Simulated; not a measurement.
# Photoemission of K on a GaN sheet in every 8 sites, part 2 of 3

What would XPS and angle-resolved spectra of K on a GaN sheet in every 8 sites look like?

DFT, PBE, plane-wave PAW, default files, scalar-relativistic (the session's first sound run).

So far, work function, upper face (eV): step 3 (relaxing the atoms) 2.03.

In doubt: the core-hole state may not be the lowest (step 5), which bears on core levels.

**4. Bands, DOS and potential**

The main run: bands along the zone's path, the projected DOS and the planar potential. The cell holds 4 small cells, so the bands are unfolded.

Input file input.yaml:

```yaml
crystal:
  lattice:
    - [6.42, 0.0, 0.0]
    - [-3.21, 5.5598830923, 0.0]
    - [0.0, 0.0, 16.4846102083]
  atoms:
    - { symbol: K, position: [0.4988560078, 1.0003782141, 0.5891613771], spin: 0.3 }
    - { symbol: "N", position: [0.8322153567, 0.6670787116, 0.4011852249], spin: 0.3 }
    - { symbol: Ga, position: [0.6665319614, 0.8327600986, 0.4154557162] }
    - { symbol: Ga, position: [0.1635803459, 0.8327605804, 0.4154546157], spin: 0.3 }
    - { symbol: Ga, position: [0.666532077, 0.3357147976, 0.4154576818] }
    - { symbol: Ga, position: [0.1655469008, 0.3337449375, 0.4363144018] }
    - { symbol: "N", position: [0.8283518731, 0.165147325, 0.4349008701] }
    - { symbol: "N", position: [0.33414588, 0.6709401951, 0.4349037781], spin: 0.3 }
    - { symbol: "N", position: [0.3341442822, 0.1651474782, 0.4349000812], spin: 0.3 }
magnetization:
  spin_polarized: true
kpoints:
  mp_grid: { grid: [12, 12, 1] }
scf:
  occupations: { method: fermi_dirac, width: 0.03 }
  n_extra_bands: 9
hamiltonian:
  xc: pbe
  pseudopotentials: { kind: paw }
output:
  forces: true
  write_potential: true
  volumetric_format: []
  efg: { contact_densities: true }
  dos:
    projected: true
    de: 0.05
    e_range: [-30, 12]
    method: { smearing: { sigma: 0.15, scheme: gaussian } }
  eigenstates:
    kpoints:
      - [-0.33333333, -0.33333333, 0.0]
      - [-0.36666667, -0.36666667, 0.0]
      - [-0.4, -0.4, 0.0]
      - [-0.43333333, -0.43333333, 0.0]
      - [-0.46666667, -0.46666667, 0.0]
      - [0.5, 0.5, 0.0]
      # [... 39 more points ...]
      - [-0.26666667, -0.46666667, 0.0]
      - [-0.3, -0.4, 0.0]
    e_range: [-10.0, 5.0]
    unfold: { supercell_matrix: [[2, 0, 0], [0, 2, 0], [0, 0, 1]] }
efield:
  axis: 3
  dipole_correction: true
```

Command:

```sh
> dft run input.yaml --threads 8 --pin off --max-ram 12288MiB --backend cpu --events-out ev --progress --plain --runs-dir out
```

Wall time 3.8 min (8 threads of Arm Neoverse V2, shared host); peak memory 3.4 GiB; 29 min of CPU time.

This step gave:

* free energy: -18206.4637 eV
* energy at zero smearing: -18206.4604 eV
* smearing term TS: 0.006605 eV
* Fermi energy: 0.4940 eV
* zero of energy: Fermi level
* share of occupied states in no projected shell: 0.0035 of the occupied states in the window
* DOS at the Fermi level: 1.776 states/eV/cell
* work function, upper face: 1.946 eV
* work function, lower face: 2.729 eV

A(k,E), total, spin up over k along the path and E. Zero: Fermi level.

Ten even steps from '0' (0.01 eV⁻¹) to '9' (1.48 eV⁻¹), each cell a mean:
```
555688767667776676578877644455
333358764578888645789877765433
110113756322222366662111110111
000000265664336746410000000000
000000016546664563000000000000
000000001474336510000000000000
000000000025762100000000000000
000000000001110000000000000000
000000000011211000000000000000
554211111258985321111223333455
123552124678787653235556654321
111225765453235457884322111111
111224796631113657767654311011
000026437865456882122344652100
001352134223442244111100135100
125521351000000014300000002521
774113510000000001510000000267
321135100000000000152000000012
323651000000000000025200001123
665210000000000000002653346666
000000000000000000000145543110
000000000000000000000000000000
```
Columns: k along the path (Å⁻¹) from 0 to 3.09; rows upwards: E (eV) from -9.7 to 2.32.

A(k,E), total, spin dn over k along the path and E. Zero: Fermi level.

Values in eV⁻¹, 12 rows by 16 columns, each cell a mean:
```
0.77 0.77 1.15 1.07 0.93 1.08 1.25 1.17 0.95 0.93 1.22 1.29 1.19 0.87 0.74 0.76
0.18 0.16 0.27 0.84 0.89 0.59 0.41 0.46 0.79 0.98 0.66 0.23 0.20 0.17 0.16 0.18
0.04 0.05 0.05 0.13 0.66 0.86 0.81 0.83 0.83 0.39 0.10 0.07 0.06 0.06 0.06 0.04
0.03 0.03 0.03 0.04 0.09 0.43 0.78 0.66 0.18 0.06 0.04 0.05 0.06 0.05 0.03 0.03
0.12 0.08 0.06 0.06 0.08 0.16 0.30 0.22 0.11 0.07 0.06 0.07 0.10 0.09 0.10 0.12
0.57 0.61 0.48 0.22 0.50 0.98 1.35 1.18 0.73 0.38 0.39 0.62 0.73 0.71 0.65 0.57
0.23 0.28 0.51 1.11 0.94 0.71 0.30 0.52 0.77 1.17 1.12 0.72 0.48 0.29 0.20 0.23
0.11 0.15 0.60 0.53 0.93 0.82 0.72 0.74 1.01 0.42 0.31 0.47 0.58 0.72 0.28 0.12
0.39 0.74 0.35 0.52 0.29 0.10 0.12 0.11 0.13 0.60 0.19 0.07 0.06 0.12 0.64 0.40
0.60 0.23 0.56 0.38 0.09 0.03 0.03 0.03 0.06 0.17 0.55 0.10 0.05 0.06 0.15 0.59
0.74 0.71 0.30 0.06 0.05 0.07 0.05 0.06 0.07 0.06 0.24 0.68 0.48 0.55 0.70 0.73
0.09 0.07 0.03 0.02 0.02 0.02 0.03 0.03 0.02 0.02 0.03 0.13 0.38 0.31 0.15 0.09
```
Columns: k along the path (Å⁻¹) from 0 to 3.09; rows upwards: E (eV) from -9.7 to 2.32.

Peaks of A(k,E) at the labelled points: for each region the eleven nearest the zero at most, each over 6 % of that point's highest, less those above the energy where the solved bands run out; weight and spread sum the levels within three half widths or 0.3 eV, so near peaks share levels. Peaks of the spectral function:

| point | weight on | E (eV) | A (1/eV) | weight near the peak | rms spread of levels (eV) |
| --- | --- | --- | --- | --- | --- |
| K | total | -8.24 | 3.03 | 1.857 | 0 |
| K | total | -6.88 | 3.205 | 2.06 | 0.062 |
| K | total | -4.64 | 0.412 | 0.338 | 0.319 |
| K | total | -4.04 | 0.691 | 0.412 | 0.192 |
| K | total | -2.96 | 2.407 | 1.489 | 0 |
| K | total | 1 | 0.595 | 0.338 | 0.241 |
| K | total | 1.9 | 2.728 | 2.052 | 0.168 |
| Γ | total | -5.36 | 2.818 | 1.866 | 0.14 |
| Γ | total | -3.42 | 2.494 | 3.846 | 0.245 |
| Γ | total | -2.94 | 4.387 | 3.846 | 0.245 |
| Γ | total | -1.16 | 3.125 | 1.847 | 0 |
| Γ | total | 0.02 | 3.188 | 1.882 | 0 |
| Γ | total | 1.56 | 3.567 | 2.115 | 0.041 |
| M | total | -8.74 | 3.13 | 1.958 | 0.004 |
| M | total | -4.84 | 2.612 | 2.045 | 0.164 |
| M | total | -3.44 | 2.328 | 2.051 | 0.223 |
| M | total | 1.64 | 3.344 | 2.352 | 0.205 |
| M | total | 2.32 | 3.034 | 1.913 | 0.069 |

The DOS has structure finer than the step of the table below, so its rows give means over 1 eV, whole bins alone (the curve runs from -19.8 to 2.08 eV). Peaks (eV: height): total -17.3: 17.7, -15.9: 87.2, 1.8: 13.7; N 2p -8.3: 3.06, -4.6: 5.06, -3.1: 6.75, 1.8: 1.52; Ga 4p -17.3: 1.75, -14.0: 1.17, -4.6: 1.52, 1.8: 7.59; Ga 4s -17.7: 0.721, -15.0: 0.556, -8.3: 2.17, 1.7: 0.692; K 4s 0.3: 1.12.

* holds the states left over by the projection beside any projected weight of its own. The DOS by E, zero at the Fermi level; means over each step; 7 of 9 lines; values in states/eV/cell:

| E (eV) | total | N 2p | Ga 4p | Ga 4s | K 4s | K 4p* | N 2s |
| --- | --- | --- | --- | --- | --- | --- | --- |
| -19 | 0 | 0 | 0 | 0 | 0 | 0 | 0 |
| -18 | 2.83 | 0.00872 | 0.236 | 0.314 | 0.00696 | 0 | 1.11 |
| -17 | 5.21 | 0.0181 | 0.512 | 0.152 | 0.00206 | 0 | 1.82 |
| -16 | 37.9 | 0.430 | 0.0426 | 0.00566 | 0.00104 | 0 | 0.0192 |
| -15 | 3.32 | 0.0441 | 0.256 | 0.352 | 0.0110 | 3.8e-4 | 0.682 |
| -14 | 4.69 | 0.0399 | 0.711 | 0.177 | 0.00109 | 0.0166 | 1.57 |
| -13 | 0.00831 | 1.2e-5 | 0.00132 | 3.8e-5 | 0 | 1.5e-5 | 0.00318 |
| -12 | 0 | 0 | 0 | 0 | 0 | 0 | 0 |
| -11 | 0 | 0 | 0 | 0 | 0 | 0 | 0 |
| -10 | 0 | 0 | 0 | 0 | 0 | 0 | 0 |
| -9 | 1.02 | 0.545 | 0.0711 | 0.373 | 8.6e-5 | 0.00634 | 0.00681 |
| -8 | 3.51 | 1.87 | 0.203 | 1.23 | 4.8e-4 | 0.0175 | 0.111 |
| -7 | 1.83 | 1.05 | 0.214 | 0.384 | 0.00108 | 0.00956 | 0.122 |
| -6 | 2.60 | 1.69 | 0.471 | 0.267 | 0.00185 | 0.0151 | 0.107 |
| -5 | 5.53 | 3.86 | 1.26 | 0.181 | 0.0213 | 0.0491 | 0.0784 |
| -4 | 5.46 | 4.18 | 0.996 | 0.0694 | 0.0170 | 0.0549 | 0.0389 |
| -3 | 4.06 | 3.58 | 0.301 | 0.0137 | 0.00611 | 0.0704 | 0.0226 |
| -2 | 0 | 2.3e-5 | 0 | 1.3e-5 | 2.3e-5 | 0 | 1.2e-5 |
| -1 | 0.436 | 0.0310 | 0.0280 | 0.0639 | 0.221 | 0.0155 | 0.0751 |
| 0 | 1.77 | 0.139 | 0.182 | 0.174 | 0.843 | 0.267 | 0.159 |
| 1 | 3.71 | 0.388 | 1.01 | 0.338 | 0.516 | 1.18 | 0.279 |

Simulated valence spectra by photon energy, shown to 13 eV, since a deeper line would dwarf them at some energies; the 100 % can be that line's tail at the edge; this run's widths, added to any smearing of the DOS itself: Gaussian 0.2 eV, Lorentzian 0.05 eV. Table of intensity by binding energy, zero at the Fermi level; values in % of the maximum within 13 eV:

| binding energy (eV) | 21.2 eV | 60 eV | 150 eV | 1486.7 eV | 8047.8 eV |
| --- | --- | --- | --- | --- | --- |
| -1.0 | 0.0866 | 0.108 | 0.264 | 0.209 | 0.0709 |
| -0.5 | 0.122 | 0.160 | 0.367 | 0.352 | 0.156 |
| 0.0 | 1.44 | 2.54 | 5.71 | 9.59 | 5.97 |
| 0.5 | 1.93 | 3.88 | 8.91 | 14.2 | 8.66 |
| 1.0 | 0.848 | 2.32 | 5.89 | 9.92 | 6.66 |
| 1.5 | 0.375 | 0.449 | 0.777 | 0.671 | 0.334 |
| 2.0 | 0.649 | 0.677 | 0.914 | 0.453 | 0.140 |
| 2.5 | 2.18 | 2.21 | 2.47 | 0.801 | 0.187 |
| 3.0 | 83.1 | 83.5 | 83.6 | 17.8 | 2.72 |
| 3.5 | 85.0 | 84.1 | 86.4 | 26.8 | 5.90 |
| 4.0 | 67.8 | 67.1 | 71.9 | 29.4 | 8.21 |
| 4.5 | 77.1 | 75.7 | 81.5 | 38.0 | 12.2 |
| 5.0 | 67.8 | 66.4 | 71.3 | 38.6 | 15.2 |
| 5.5 | 39.3 | 39.7 | 45.4 | 29.5 | 15.2 |
| 6.0 | 28.2 | 29.3 | 35.7 | 27.3 | 16.5 |
| 6.5 | 24.8 | 26.0 | 32.7 | 27.8 | 17.9 |
| 7.0 | 15.9 | 18.2 | 26.5 | 27.9 | 20.9 |
| 7.5 | 17.2 | 20.1 | 30.2 | 36.1 | 30.0 |
| 8.0 | 29.2 | 32.9 | 45.7 | 62.5 | 58.3 |
| 8.5 | 39.2 | 42.6 | 54.5 | 81.9 | 82.4 |
| 9.0 | 2.74 | 3.02 | 4.53 | 6.06 | 5.54 |
| 9.5 | 0.360 | 0.475 | 1.49 | 1.34 | 0.650 |
| 10.0 | 0.197 | 0.314 | 1.44 | 1.16 | 0.352 |
| 10.5 | 0.132 | 0.267 | 1.60 | 1.22 | 0.257 |
| 11.0 | 0.0981 | 0.260 | 1.88 | 1.40 | 0.224 |
| 11.5 | - | 0.281 | 2.33 | 1.71 | 0.225 |
| 12.0 | - | 0.335 | 3.03 | 2.22 | 0.257 |
| 12.5 | - | 0.446 | 4.23 | 3.11 | 0.341 |

Maxima picked by a test of local sharpness, so broad peaks and shoulders can be missing; peaks within 0.45 eV of a curve's cut are left out. Valence peaks, by row, the first 40 of 45 rows:

| photon energy (eV) | binding energy (eV) | height (% of the maximum within 13 eV) | main shell | its share (%) |
| --- | --- | --- | --- | --- |
| 21.2 | 8.3 | 46.77 | N 2p | 98.17 |
| 21.2 | 6.2 | 28.55 | N 2p | 95.75 |
| 21.2 | 4.65 | 83.12 | N 2p | 95.51 |
| 21.2 | 3.15 | 100 | N 2p | 98.86 |
| 60 | 17.35 | 130 | N 2s | 53.24 |
| 60 | 15.95 | 575.1 | Ga 3d | 93.66 |
| 60 | 14.95 | 37.34 | Ga 3d | 61.7 |
| 60 | 14.05 | 58.38 | N 2s | 54.5 |
| 60 | 8.3 | 51.48 | N 2p | 89.04 |
| 60 | 6.2 | 29.87 | N 2p | 91.07 |
| 60 | 4.65 | 81.72 | N 2p | 97.18 |
| 60 | 3.1 | 100 | N 2p | 98.49 |
| 60 | 0.25 | 4.178 | N 2p | 39.7 |
| 150 | 17.35 | 1023 | Ga 3d | 79.33 |
| 150 | 15.95 | 7776 | Ga 3d | 96.19 |
| 150 | 15 | 365.9 | Ga 3d | 87.99 |
| 150 | 14.05 | 445.5 | Ga 3d | 78.3 |
| 150 | 8.3 | 66.91 | N 2p | 59.11 |
| 150 | 6.65 | 33.48 | N 2p | 59.87 |
| 150 | 6.25 | 37.08 | N 2p | 62.91 |
| 150 | 5.75 | 41.94 | N 2p | 66.43 |
| 150 | 4.65 | 87.84 | N 2p | 77.92 |
| 150 | 3.1 | 100 | N 2p | 85.06 |
| 150 | 0.25 | 9.391 | N 2s | 50.32 |
| 1487 | 17.35 | 803.7 | Ga 3d | 67.57 |
| 1487 | 15.95 | 5272 | Ga 3d | 94.96 |
| 1487 | 14.95 | 282 | Ga 3d | 75.73 |
| 1487 | 14.05 | 358 | Ga 3d | 65.22 |
| 1487 | 8.3 | 100 | Ga 4s | 83.38 |
| 1487 | 6.7 | 30.51 | Ga 4s | 48.68 |
| 1487 | 6.25 | 30.33 | Ga 4s | 43.99 |
| 1487 | 5.8 | 30.29 | Ga 4s | 39.47 |
| 1487 | 5.2 | 40.1 | Ga 4p | 41.68 |
| 1487 | 4.7 | 42.39 | Ga 4p | 46.14 |
| 1487 | 3.85 | 30.18 | Ga 4p | 43.15 |
| 1487 | 0.25 | 15.08 | N 2s | 34.15 |
| 8048 | 17.4 | 116.7 | N 2s | 53.2 |
| 8048 | 16 | 250.1 | Ga 3d | 82.88 |
| 8048 | 14.95 | 46.58 | Ga 4s | 53.4 |
| 8048 | 14.1 | 54.79 | N 2s | 51.67 |

From the Fermi level. Planar mean, electrostatic potential against z:

| z (Å) | planar mean, electrostatic potential (eV) |
| --- | --- |
| 0.0 | 2.38 |
| 0.5 | 2.62 |
| 1.0 | 2.73 |
| 1.5 | 2.73 |
| 2.0 | 2.73 |
| 2.5 | 2.73 |
| 3.0 | 2.72 |
| 3.5 | 2.71 |
| 4.0 | 2.69 |
| 4.5 | 2.62 |
| 5.0 | 2.41 |
| 5.5 | 1.66 |
| 6.0 | -1.50 |
| 6.5 | -8.70 |
| 7.0 | -14.2 |
| 7.5 | -8.81 |
| 8.0 | -0.379 |
| 8.5 | 1.28 |
| 9.0 | 0.300 |
| 9.5 | -1.62 |
| 10.0 | -1.59 |
| 10.5 | 0.168 |
| 11.0 | 1.10 |
| 11.5 | 1.49 |
| 12.0 | 1.70 |
| 12.5 | 1.82 |
| 13.0 | 1.89 |
| 13.5 | 1.92 |
| 14.0 | 1.94 |
| 14.5 | 1.95 |
| 15.0 | 1.95 |
| 15.5 | 1.95 |
| 16.0 | 2.15 |

The intensity has structure finer than the step of the table below, so its rows give means over 1 eV, whole bins alone (the curve runs from -19.8 to 1.38 eV). Peaks (eV: height): N K -16.0: 13.3, -8.3: 45.8, -4.6: 83.4, -3.2: 99.7; N K, E along x -16.0: 16.6, -8.3: 68.2, -4.7: 86.2; N K, E along y -16.0: 16.6, -8.3: 68.2, -4.7: 86.2; N K, E along z -3.2: 234; Ga K-beta valence -17.3: 39.6, -14.2: 45.5, -4.7: 99.9.

Shapes are the site's partial DOS without matrix elements, which overweights lines from ligand s bands. The intensity by emission energy less the core level's binding energy, zero at the Fermi level; means over each step; 7 of 9 lines; values in % of the unpolarised maximum:

| emission energy less the core level's binding energy (eV) | N K | N K, E along x | N K, E along y | N K, E along z | Ga K-beta valence | Ga K-beta valence, E along x | Ga K-beta valence, E along y |
| --- | --- | --- | --- | --- | --- | --- | --- |
| -19 | 0.0557 | 0.0624 | 0.0624 | 0.0422 | 12.5 | 17.8 | 17.8 |
| -18 | 0.271 | 0.263 | 0.263 | 0.286 | 29.5 | 42.6 | 42.6 |
| -17 | 0.687 | 0.796 | 0.796 | 0.470 | 35.3 | 50.7 | 50.7 |
| -16 | 7.37 | 9.25 | 9.25 | 3.62 | 26.1 | 36.7 | 36.7 |
| -15 | 1.15 | 1.61 | 1.61 | 0.232 | 35.7 | 51.5 | 51.5 |
| -14 | 0.849 | 1.22 | 1.22 | 0.113 | 41.9 | 60.8 | 60.8 |
| -13 | 0.153 | 0.185 | 0.185 | 0.0880 | 22.4 | 31.8 | 31.8 |
| -12 | 0.175 | 0.210 | 0.210 | 0.104 | 11.7 | 15.6 | 15.6 |
| -11 | 0.263 | 0.328 | 0.328 | 0.134 | 9.36 | 11.7 | 11.7 |
| -10 | 0.550 | 0.734 | 0.734 | 0.184 | 11.2 | 13.4 | 13.4 |
| -9 | 11.8 | 17.5 | 17.5 | 0.422 | 18.6 | 22.9 | 22.9 |
| -8 | 33.0 | 48.9 | 48.9 | 1.14 | 28.8 | 34.6 | 34.6 |
| -7 | 20.8 | 30.4 | 30.4 | 1.76 | 42.1 | 47.4 | 47.4 |
| -6 | 33.2 | 46.6 | 46.6 | 6.28 | 67.6 | 66.8 | 66.8 |
| -5 | 69.3 | 74.3 | 74.3 | 59.1 | 95.1 | 75.3 | 75.3 |
| -4 | 78.4 | 55.6 | 55.6 | 124 | 87.7 | 57.6 | 57.6 |
| -3 | 64.4 | 23.3 | 23.3 | 147 | 51.0 | 30.8 | 30.8 |
| -2 | 2.16 | 1.13 | 1.13 | 4.24 | 23.0 | 15.1 | 15.1 |
| -1 | 1.20 | 1.22 | 1.22 | 1.15 | 13.7 | 10.2 | 10.2 |
| 0 | 1.18 | 1.31 | 1.31 | 0.750 | 9.73 | 7.84 | 7.84 |

Window up to 2.1 eV. Shell moments, by row:

| element | shell | occupied states an atom | centre of occupied part (eV) | rms width of occupied part (eV) | centre up to the window's top (eV) | rms width up to the window's top (eV) |
| --- | --- | --- | --- | --- | --- | --- |
| K | 4s | 0.6227 | -1.316 | 3.076 | -0.02012 | 2.108 |
| K | 3p | 5.951 | -16.17 | 0.1957 | -16.17 | 0.1957 |
| K | 4p* | 0.3086 | -4.204 | 3.303 | 0.9009 | 1.968 |
| N | 2s | 1.456 | -14.9 | 3.842 | -13.39 | 5.96 |
| N | 2p | 4.348 | -5.343 | 2.537 | -4.898 | 2.978 |
| Ga | 4s | 0.9075 | -9.625 | 4.329 | -7.663 | 5.732 |
| Ga | 4p | 1.339 | -8.467 | 5.251 | -3.694 | 6.329 |
| Ga | 3d | 9.973 | -15.83 | 1.316 | -15.82 | 1.363 |

The broadened DOS, unweighted empty DOS by E, zero at the Fermi level; read off at these points:

| E (eV) | broadened DOS, unweighted empty DOS (states/eV/cell) |
| --- | --- |
| -0.925 | 2.1e-5 |
| -0.825 | 1.5e-4 |
| -0.725 | 8.5e-4 |
| -0.625 | 0.00401 |
| -0.525 | 0.0156 |
| -0.425 | 0.0507 |
| -0.325 | 0.137 |
| -0.225 | 0.311 |
| -0.125 | 0.598 |
| -0.025 | 0.990 |
| 0.075 | 1.43 |
| 0.175 | 1.85 |
| 0.275 | 2.18 |
| 0.375 | 2.42 |
| 0.475 | 2.58 |
| 0.575 | 2.71 |
| 0.675 | 2.84 |
| 0.775 | 2.98 |
| 0.875 | 3.16 |
| 0.975 | 3.40 |
| 1.075 | 3.76 |
| 1.175 | 4.30 |
| 1.275 | 5.14 |
| 1.375 | 6.31 |
| 1.475 | 7.71 |

The spectra weight each projected shell by its atomic cross section (Dirac–Hartree–Slater) and angular factor, for linear light with the analyser at 0° from the polarisation. Broadening, on top of any smearing of the DOS itself: a Gaussian of 0.2 eV and a Lorentzian of 0.05 eV plus 0 times the binding energy (full widths), Fermi edge at 300 K. Each atom is damped by exp[−depth/(λ cos θ)], θ = 0° from the normal, λ from the universal curve. Curves are cut 10 eV under the photon energy, above any shell that the free atom's threshold puts out of reach, or at the lower edge of the window: 11.2 eV at 21.2 eV, 19.9 eV at 60 eV, 19.9 eV at 150 eV, 19.9 eV at 1486.7 eV and 19.9 eV at 8047.8 eV. A star in tables and legends marks shells that hold the states left over by the projection (0.4 % of the filled ones), a stand-in for orbitals that the files don't project on. Dipole terms alone, which is rough above 3 keV; no background, satellites or final-state effects.

How the area divides among the shells (%):

| shell | 21.2 eV | 60 eV | 150 eV | 1486.7 eV | 8047.8 eV |
| --- | --- | --- | --- | --- | --- |
| K 3p | 0.0 | 3.7 | 6.4 | 8.3 | 7.6 |
| N 2s | 0.0 | 11.1 | 4.4 | 6.6 | 16.4 |
| N 2p | 96.6 | 39.9 | 4.7 | 0.5 | 0.2 |
| Ga 4s | 0.1 | 1.0 | 0.5 | 4.1 | 41.5 |
| Ga 4p | 3.2 | 0.1 | 0.2 | 1.9 | 4.7 |
| Ga 3d | 0.0 | 44.2 | 83.8 | 78.4 | 28.8 |

The largest force component on a free atom is 0.002 eV/Å, so the atoms are at rest for these settings too. The work function differs by 0.09 eV from that of the relaxation's coarser mesh, a measure of the mesh error. The starting moments died away, so the state found is non-magnetic. At the Fermi level the DOS is 1.78 states/eV a cell.

**5. Core holes**

XPS shifts tell sites apart. Each chosen atom gets a core hole in a self-consistent pass of its own.

Input file input.yaml:

```yaml
crystal:
  lattice:
    - [6.42, 0.0, 0.0]
    - [-3.21, 5.5598830923, 0.0]
    - [0.0, 0.0, 16.4846102083]
  atoms:
    - { symbol: K_h, position: [0.4988560078, 1.0003782141, 0.5891613771], spin: 0.3 }
    - { symbol: N_h, position: [0.8322153567, 0.6670787116, 0.4011852249], spin: 0.3 }
    - { symbol: Ga_h, position: [0.6665319614, 0.8327600986, 0.4154557162] }
    - { symbol: Ga_h, position: [0.1635803459, 0.8327605804, 0.4154546157], spin: 0.3 }
    - { symbol: Ga_h, position: [0.666532077, 0.3357147976, 0.4154576818] }
    - { symbol: Ga, position: [0.1655469008, 0.3337449375, 0.4363144018] }
    - { symbol: N_h, position: [0.8283518731, 0.165147325, 0.4349008701] }
    - { symbol: "N", position: [0.33414588, 0.6709401951, 0.4349037781], spin: 0.3 }
    - { symbol: "N", position: [0.3341442822, 0.1651474782, 0.4349000812], spin: 0.3 }
magnetization:
  spin_polarized: true
kpoints:
  mp_grid: { grid: [12, 12, 1] }
scf:
  occupations: { method: fermi_dirac, width: 0.03 }
  n_extra_bands: 9
hamiltonian:
  xc: pbe
  pseudopotentials: { kind: paw }
output:
  forces: true
  write_potential: true
  volumetric_format: []
  core_levels:
    shells: { Ga_h: "2p", K_h: "2p", N_h: "1s" }
    counted_from: fermi_level
efield:
  axis: 3
  dipole_correction: true
```

The job ended after 16 min (8 threads; peak memory 3.6 GiB; 2.1 h of CPU time).

Levels are total-energy differences with one electron taken from the core. The electron goes to the Fermi level, so the difference is a binding energy from E_F. The hole's nearest image is 6.4 Å away.

| atom | region | shell | level (eV) | shift (eV) | potential at nucleus, shift (V) | j lines (eV) | doubts |
| --- | --- | --- | --- | --- | --- | --- | --- |
| K1 | outermost added atom | 2p | 294.46 | - | +0.00 | 296.32 / 293.53 | seeded moment not kept, stability check not made |
| N2 | 4.8 Å from K1 | 1s | 396.98 | +0.00 | -0.00 | - | seeded moment not kept, stability check not made |
| Ga3 | 3.4 Å from K1 | 2p | 1122.57 | -0.00 | +0.00 | 1140.62 / 1113.54 | seeded moment not kept, stability check not made |
| Ga4 | 3.4 Å from K1 | 2p | 1122.57 | -0.00 | +0.00 | 1140.62 / 1113.54 | seeded moment not kept, stability check not made |
| Ga5 | 3.4 Å from K1 | 2p | 1122.57 | +0.00 | +0.00 | 1140.62 / 1113.54 | seeded moment not kept, stability check not made |
| N7 | 3.1 Å from K1 | 1s | 396.98 | +0.00 | +0.00 | - | seeded moment not kept, stability check not made |

Levels of p, d and f shells are means over their two j lines, weighted by degeneracy; the splitting comes from the atom's own solve. Shifts count from the last listed atom of each element. A higher potential at the nucleus binds core electrons more tightly, so that column is a rough initial-state shift.

The N 1s lines of the listed atoms alone (other atoms of the cell aren't counted), as Gaussians 0.3 eV wide, no depth weighting. Table of intensity by N 1s level; read off at these points:

| N 1s level (eV) | intensity (%) |
| --- | --- |
| 396.40 | 0.00368 |
| 396.50 | 0.0935 |
| 396.60 | 1.29 |
| 396.70 | 9.56 |
| 396.80 | 38.4 |
| 396.90 | 83.6 |
| 396.98 | 100 |
| 397.00 | 98.3 |
| 397.10 | 62.5 |
| 397.20 | 21.5 |
| 397.30 | 4.00 |
| 397.40 | 0.401 |
| 397.50 | 0.0217 |
| 397.60 | 6.4e-4 |

The Ga 2p3/2 lines of the listed atoms alone (other atoms of the cell aren't counted), as Gaussians 0.8 eV wide, no depth weighting. Table of intensity by Ga 2p3/2 level; read off at these points:

| Ga 2p3/2 level (eV) | intensity (%) |
| --- | --- |
| 1112.10 | 0.0125 |
| 1112.20 | 0.0415 |
| 1112.30 | 0.127 |
| 1112.40 | 0.357 |
| 1112.50 | 0.917 |
| 1112.60 | 2.16 |
| 1112.70 | 4.68 |
| 1112.80 | 9.29 |
| 1112.90 | 16.9 |
| 1113.00 | 28.2 |
| 1113.10 | 43.1 |
| 1113.20 | 60.5 |
| 1113.30 | 77.8 |
| 1113.40 | 91.8 |
| 1113.50 | 99.3 |
| 1113.53 | 100.0 |
| 1113.60 | 98.5 |
| 1113.70 | 89.6 |
| 1113.80 | 74.8 |
| 1113.90 | 57.2 |
| 1114.00 | 40.1 |
| 1114.10 | 25.8 |
| 1114.20 | 15.2 |
| 1114.30 | 8.24 |
| 1114.40 | 4.09 |
| 1114.50 | 1.86 |
| 1114.60 | 0.776 |
| 1114.70 | 0.297 |
| 1114.80 | 0.104 |
| 1114.90 | 0.0335 |
| 1115.00 | 0.00989 |

The starting moments have collapsed: the run ends non-magnetic.

[end of part 2 of 3]

[Logs are printed without paths, hosts, clocks, repeated set-up lines and the standing remarks that a program may print on its own settings, such as how far it seeks lower states.]

[Hosts, paths, dates, database ids (printed as entryN), source tags and the programs' standing remarks are cut or masked in the printed files.]

[Maps of the electrostatic potential energy from the program leave out the sawtooth potential of an applied field or a dipole correction, so their vacuum need not be flat; work functions include it.]
